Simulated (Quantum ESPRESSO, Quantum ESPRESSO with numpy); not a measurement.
# KAgCl2 (invented, started as alpha-NaFeO2): band edges, effective masses and transport, part 7 of 7

How do electrons and holes move in KAgCl2 (invented, started as alpha-NaFeO2)? Find the band edges, their curvature and the transport coefficients against doping.

Quantum ESPRESSO 7.5; DFT PBE, scalar-relativistic, plane waves, GBRV ultrasoft pseudopotentials.

So far. Step 6 (Bands along a path): The path shows an indirect gap of 2.55 eV (valence top at T, conduction bottom at Γ). The least direct gap is 2.66 eV. Step 7 (Curvature at the band edges): The refined gap is 2.553 eV, within a few meV of the value on the ground-state mesh.

## 8. Transport from the interpolated bands (continued)

Rigid bands, constant relaxation time; rows that the mesh does not resolve are left out; y agrees with x. Transport, by row, the first 40 of 48 rows:

| T (K) | doping (cm^-3, + holes) | mu - E_VBM (eV) | S x (uV/K) | S z (uV/K) | sigma/tau x (1/(Ω m s)) | sigma/tau z (1/(Ω m s)) | kappa_e/tau x (W/(m K s)) | kappa_e/tau z (W/(m K s)) | S² sigma/tau x (W/(m K² s)) | S² sigma/tau z (W/(m K² s)) | R_H, B along z (cm³/C) | Lorenz number (1e-8 V²/K²) | conductivity mass (m_e) | minority/majority carriers | mean S with tau ~ 1/DOS (uV/K) |
| --- | --- | --- | --- | --- | --- | --- | --- | --- | --- | --- | --- | --- | --- | --- | --- |
| 300 | -1.00e21 | 3.283 | -14.6 | -9.6 | 4.89e19 | 3.53e19 | 3.56e14 | 2.54e14 | 1.05e10 | 3.24e9 | -0.00622 | 2.42 | 0.635 | 2.10e-56 | 0.2 |
| 300 | -3.00e20 | 2.922 | -28.9 | -27.1 | 1.83e19 | 1.51e19 | 1.32e14 | 1.08e14 | 1.53e10 | 1.11e10 | -0.0208 | 2.4 | 0.491 | 8.10e-50 | -12.8 |
| 300 | -1.00e20 | 2.738 | -56.5 | -55.5 | 6.72e18 | 5.72e18 | 4.65e13 | 3.94e13 | 2.14e10 | 1.76e10 | -0.0625 | 2.3 | 0.441 | 3.00e-46 | -33.5 |
| 300 | -3.00e19 | 2.632 | -113.3 | -112.4 | 2.11e18 | 1.82e18 | 1.34e13 | 1.15e13 | 2.71e10 | 2.30e10 | -0.208 | 2.11 | 0.419 | 6.10e-44 | -79.4 |
| 300 | -1.00e19 | 2.578 | -188 | -187.4 | 7.16e17 | 6.19e17 | 4.21e12 | 3.62e12 | 2.53e10 | 2.17e10 | -0.625 | 1.96 | 0.412 | 1.50e-42 | -147.2 |
| 300 | -3.00e18 | 2.538 | -283.6 | -283 | 2.16e17 | 1.87e17 | 1.22e12 | 1.05e12 | 1.74e10 | 1.50e10 | -2.08 | 1.88 | 0.41 | 2.40e-41 | -238.4 |
| 300 | -1.00e18 | 2.506 | -375.8 | -375.2 | 7.21e16 | 6.24e16 | 4.03e11 | 3.47e11 | 1.02e10 | 8.79e9 | -6.26 | 1.86 | 0.409 | 2.40e-40 | -329 |
| 300 | -1.00e17 | 2.446 | -573.1 | -572.4 | 7.21e15 | 6.25e15 | 4.01e10 | 3.46e10 | 2.37e9 | 2.05e9 | -62.6 | 1.85 | 0.409 | 2.50e-38 | -525.5 |
| 300 | 1.00e17 | 0.2072 | 930.6 | 896.9 | 1.24e15 | 4.50e14 | 7.35e9 | 2.08e9 | 1.07e9 | 3.62e8 | 77.7 | 1.92 | 2.9 | 2.50e-38 | 827.3 |
| 300 | 1.00e18 | 0.1477 | 732.2 | 698.5 | 1.24e16 | 4.49e15 | 7.35e10 | 2.08e10 | 6.62e9 | 2.19e9 | 7.77 | 1.92 | 2.9 | 2.50e-40 | 628.9 |
| 300 | 3.00e18 | 0.1192 | 637.7 | 603.9 | 3.70e16 | 1.35e16 | 2.20e11 | 6.24e10 | 1.51e10 | 4.91e9 | 2.59 | 1.92 | 2.9 | 2.80e-41 | 534.4 |
| 300 | 1.00e19 | 0.0879 | 534.3 | 500.5 | 1.23e17 | 4.48e16 | 7.33e11 | 2.08e11 | 3.52e10 | 1.12e10 | 0.776 | 1.92 | 2.9 | 2.50e-42 | 430.9 |
| 300 | 3.00e19 | 0.0591 | 440.7 | 406.8 | 3.68e17 | 1.33e17 | 2.19e12 | 6.19e11 | 7.15e10 | 2.21e10 | 0.258 | 1.92 | 2.92 | 2.70e-43 | 337.2 |
| 300 | 1.00e20 | 0.0267 | 340.5 | 306.3 | 1.21e18 | 4.32e17 | 7.18e12 | 2.02e12 | 1.40e11 | 4.05e10 | 0.0771 | 1.91 | 2.96 | 2.30e-44 | 236.5 |
| 300 | 3.00e20 | -0.0052 | 255.2 | 220 | 3.50e18 | 1.20e18 | 2.05e13 | 5.72e12 | 2.28e11 | 5.83e10 | 0.0254 | 1.9 | 3.09 | 2.30e-45 | 149.4 |
| 300 | 1.00e21 | -0.0453 | 175.2 | 138.4 | 1.05e19 | 3.25e18 | 5.79e13 | 1.60e13 | 3.22e11 | 6.22e10 | 0.00737 | 1.81 | 3.49 | 1.40e-46 | 66.1 |
| 600 | -1.00e21 | 3.277 | -28.9 | -17.6 | 4.85e19 | 3.45e19 | 6.99e14 | 4.64e14 | 4.05e10 | 1.06e10 | -0.00625 | 2.36 | 0.643 | 4.60e-28 | 0.4 |
| 600 | -3.00e20 | 2.915 | -57 | -53.5 | 1.81e19 | 1.48e19 | 2.49e14 | 2.00e14 | 5.87e10 | 4.25e10 | -0.0209 | 2.28 | 0.498 | 1.70e-24 | -26.8 |
| 600 | -1.00e20 | 2.726 | -106.1 | -103.9 | 6.59e18 | 5.58e18 | 8.38e13 | 6.97e13 | 7.42e10 | 6.02e10 | -0.0626 | 2.11 | 0.451 | 2.00e-22 | -68.3 |
| 600 | -3.00e19 | 2.606 | -185.8 | -184 | 2.06e18 | 1.76e18 | 2.41e13 | 2.02e13 | 7.09e10 | 5.95e10 | -0.208 | 1.94 | 0.432 | 6.70e-21 | -141.1 |
| 600 | -1.00e19 | 2.53 | -272.1 | -270.5 | 6.93e17 | 5.95e17 | 7.83e12 | 6.60e12 | 5.14e10 | 4.36e10 | -0.625 | 1.87 | 0.427 | 8.50e-20 | -224.3 |
| 600 | -3.00e18 | 2.462 | -372.8 | -371.3 | 2.09e17 | 1.80e17 | 2.32e12 | 1.96e12 | 2.90e10 | 2.47e10 | -2.08 | 1.84 | 0.425 | 1.10e-18 | -323.5 |
| 600 | -1.00e18 | 2.403 | -466.6 | -465 | 6.97e16 | 5.99e16 | 7.71e11 | 6.51e11 | 1.52e10 | 1.30e10 | -6.26 | 1.83 | 0.424 | 1.00e-17 | -416.8 |
| 600 | -1.00e17 | 2.283 | -664.6 | -663.1 | 6.98e15 | 6.00e15 | 7.70e10 | 6.50e10 | 3.08e9 | 2.64e9 | -62.6 | 1.83 | 0.424 | 1.00e-15 | -614.6 |
| 600 | 1.00e17 | 0.4983 | 1034 | 1021 | 7.50e14 | 2.17e14 | 4.56e9 | 1.97e9 | 8.01e8 | 2.26e8 | 86 | 1.08 | 4.92 | 1.00e-15 | 949.8 |
| 600 | 1.00e18 | 0.3793 | 835.2 | 822.9 | 7.50e15 | 2.17e15 | 4.56e10 | 1.97e10 | 5.23e9 | 1.47e9 | 8.6 | 1.08 | 4.92 | 1.00e-17 | 751.4 |
| 600 | 3.00e18 | 0.3225 | 740.5 | 728.2 | 2.25e16 | 6.51e15 | 1.37e11 | 5.90e10 | 1.23e10 | 3.45e9 | 2.87 | 1.08 | 4.93 | 1.10e-18 | 656.8 |
| 600 | 1.00e19 | 0.2602 | 636.8 | 624.5 | 7.49e16 | 2.17e16 | 4.56e11 | 1.96e11 | 3.04e10 | 8.45e9 | 0.859 | 1.08 | 4.93 | 1.00e-19 | 553.1 |
| 600 | 3.00e19 | 0.2032 | 542.3 | 530.1 | 2.24e17 | 6.48e16 | 1.36e12 | 5.89e11 | 6.60e10 | 1.82e10 | 0.286 | 1.08 | 4.94 | 1.10e-20 | 458.7 |
| 600 | 1.00e20 | 0.1405 | 438.9 | 427.2 | 7.44e17 | 2.14e17 | 4.51e12 | 1.95e12 | 1.43e11 | 3.91e10 | 0.0858 | 1.07 | 4.97 | 1.00e-21 | 355.9 |
| 600 | 3.00e20 | 0.0824 | 345.5 | 334.9 | 2.20e18 | 6.26e17 | 1.32e13 | 5.77e12 | 2.62e11 | 7.02e10 | 0.0285 | 1.07 | 5.05 | 1.10e-22 | 263.7 |
| 600 | 1.00e21 | 0.0159 | 245.1 | 238.6 | 6.95e18 | 1.92e18 | 4.11e13 | 1.84e13 | 4.17e11 | 1.09e11 | 0.00845 | 1.06 | 5.35 | 9.10e-24 | 168.4 |
| 900 | -1.00e21 | 3.266 | -43.5 | -23.7 | 4.78e19 | 3.32e19 | 1.01e15 | 5.99e14 | 9.06e10 | 1.86e10 | -0.00628 | 2.26 | 0.657 | 1.80e-18 | -0.8 |
| 900 | -3.00e20 | 2.902 | -83.7 | -77.6 | 1.77e19 | 1.44e19 | 3.49e14 | 2.68e14 | 1.24e11 | 8.66e10 | -0.0209 | 2.15 | 0.509 | 6.40e-16 | -42.1 |
| 900 | -1.00e20 | 2.703 | -146 | -142 | 6.41e18 | 5.37e18 | 1.16e14 | 9.30e13 | 1.37e11 | 1.08e11 | -0.0627 | 1.98 | 0.465 | 2.50e-14 | -99.2 |
| 900 | -3.00e19 | 2.563 | -234.8 | -231.5 | 1.99e18 | 1.68e18 | 3.39e13 | 2.76e13 | 1.10e11 | 9.03e10 | -0.209 | 1.87 | 0.448 | 5.10e-13 | -184.1 |
| 900 | -1.00e19 | 2.463 | -324.7 | -321.6 | 6.70e17 | 5.69e17 | 1.12e13 | 9.10e12 | 7.06e10 | 5.88e10 | -0.627 | 1.83 | 0.443 | 5.60e-12 | -272.4 |
| 900 | -3.00e18 | 2.364 | -426.7 | -423.7 | 2.02e17 | 1.72e17 | 3.33e12 | 2.72e12 | 3.67e10 | 3.08e10 | -2.09 | 1.81 | 0.441 | 6.60e-11 | -373.8 |
| 900 | -1.00e18 | 2.278 | -520.9 | -517.9 | 6.73e16 | 5.72e16 | 1.11e12 | 9.06e11 | 1.83e10 | 1.53e10 | -6.27 | 1.81 | 0.441 | 6.10e-10 | -467.7 |
| 900 | -1.00e17 | 2.099 | -719.1 | -716.1 | 6.73e15 | 5.73e15 | 1.11e11 | 9.05e10 | 3.48e9 | 2.94e9 | -62.7 | 1.81 | 0.441 | 6.10e-8 | -665.8 |

Mean of the diagonal. The Seebeck coefficient by p-type doping:

| p-type doping (cm^-3) | 300 K (μV/K) | 600 K (μV/K) | 900 K (μV/K) |
| --- | --- | --- | --- |
| 1.0e17 | 919 | 1030 | 1071 |
| 1.0e18 | 721 | 831 | 873 |
| 3.0e18 | 626 | 736 | 778 |
| 1.0e19 | 523 | 633 | 674 |
| 3.0e19 | 429 | 538 | 580 |
| 1.0e20 | 329 | 435 | 476 |
| 3.0e20 | 243 | 342 | 382 |
| 1.0e21 | 163 | 243 | 279 |

The density of states has structure finer than the step of the table below, so its rows give means over 0.1 eV, whole bins alone (the curve runs from -1.5 to 4.04 eV). Peaks (eV: height): -1.42: 21.3, -1.34: 15.9, -1.14: 17.8, -0.30: 25.1, -0.16: 17.5.

The density of states by energy, zero at the valence-band maximum; means over each step:

| energy (eV) | density of states (states/eV/cell) |
| --- | --- |
| -1.4 | 15.2 |
| -1.3 | 12.5 |
| -1.2 | 14.3 |
| -1.1 | 9.41 |
| -1.0 | 0.313 |
| -0.9 | 0 |
| -0.8 | 0 |
| -0.7 | 0 |
| -0.6 | 0 |
| -0.5 | 0.645 |
| -0.4 | 4.85 |
| -0.3 | 14.9 |
| -0.2 | 10.6 |
| -0.1 | 8.51 |
| 0.0 | 0.506 |
| 0.1 | 0 |
| 0.2 | 0 |
| 0.3 | 0 |
| 0.4 | 0 |
| 0.5 | 0 |
| 0.6 | 0 |
| 0.7 | 0 |
| 0.8 | 0 |
| 0.9 | 0 |
| 1.0 | 0 |
| 1.1 | 0 |
| 1.2 | 0 |
| 1.3 | 0 |
| 1.4 | 0 |
| 1.5 | 0 |
| 1.6 | 0 |
| 1.7 | 0 |
| 1.8 | 0 |
| 1.9 | 0 |
| 2.0 | 0 |
| 2.1 | 0 |
| 2.2 | 0 |
| 2.3 | 0 |
| 2.4 | 0 |
| 2.5 | 5.5e-4 |
| 2.6 | 0.0366 |
| 2.7 | 0.0737 |
| 2.8 | 0.104 |
| 2.9 | 0.133 |
| 3.0 | 0.165 |
| 3.1 | 0.199 |
| 3.2 | 0.236 |
| 3.3 | 0.282 |
| 3.4 | 0.344 |
| 3.5 | 0.444 |
| 3.6 | 0.527 |
| 3.7 | 0.561 |
| 3.8 | 0.615 |
| 3.9 | 0.666 |

Settings: bands on 12×12×12 points, 1084 star functions (5 a point), sums on 81×81×81; no shift of the gap.

The thermal density-of-states mass of electrons, 0.40 mₑ, agrees with 0.40 mₑ from the curvature and the valley count.

## 9. Summary of results

* gap: 2.553 eV, indirect
* valence-band maximum: T
* conduction-band minimum: Γ
* electron masses (mₑ): 0.378, 0.378, 0.432
* hole masses along [100], from the top branch down (mₑ): 2.71, 0.678
* hole masses along [001], from the top branch down (mₑ): 3.33, 3.33
* Seebeck coefficient at 300 K, n-type 1e19 cm⁻³ (x, y, z): -188, -188, -187 µV/K
* Seebeck coefficient at 300 K, p-type 1e19 cm⁻³ (x, y, z): 534, 534, 500 µV/K

KAgCl2 (invented, started as alpha-NaFeO2) has an indirect gap of 2.55 eV at this level, from T to Γ, with conductivity masses of 0.40 mₑ (from the curvature) for electrons and 2.9 mₑ (thermal average) for holes. The conduction valley is nearly isotropic. The valence top is 2-fold degenerate, so holes have several branches whose masses depend on direction. At 1e20 cm⁻³ and 300 K the power factor over τ is larger for holes, by a factor of 5.3; equal relaxation times are assumed, which favours heavy bands. Between 1e17 and 1e18 cm⁻³ the Seebeck coefficient of holes falls by 198 µV/K, the (k/e) ln 10 = 198 µV/K a decade of a non-degenerate gas. Semilocal functionals usually give gaps that are too small, and light masses that are too light along with them. Spin–orbit coupling is left out, which can shift and split bands of the heavier elements. The structure was built on a prototype and is not known to exist; its stability against other structures was not tested.

Wall times in the study that this comes from, which may hold more runs than are used here (Quantum ESPRESSO's pw.x, PBE, KAgCl2, 4 atoms, cutoff 40 Ry), all on 4 MPI ranks of Intel Xeon Platinum 8559C (Emerald Rapids), shared host:

| run | k-mesh | dense mesh | runs | wall time |
| --- | --- | --- | --- | --- |
| SCF | 6×6×6 | – | 2 | 25 to 39 s each |
| cell relaxation | 6×6×6 | – | 1 | 7.8 min |
| states at fixed density | 12×12×12 | 12×12×12 | 1 | 2.1 min |
| bands at fixed density | – | – | 2 | 41 s to 1.8 min each |

Each time is that of one step. Some steps read the files of earlier runs, which need not all be listed here.

[Hosts, paths, dates, database ids (printed as entryN), source tags and the programs' standing remarks are cut or masked in the printed files.]
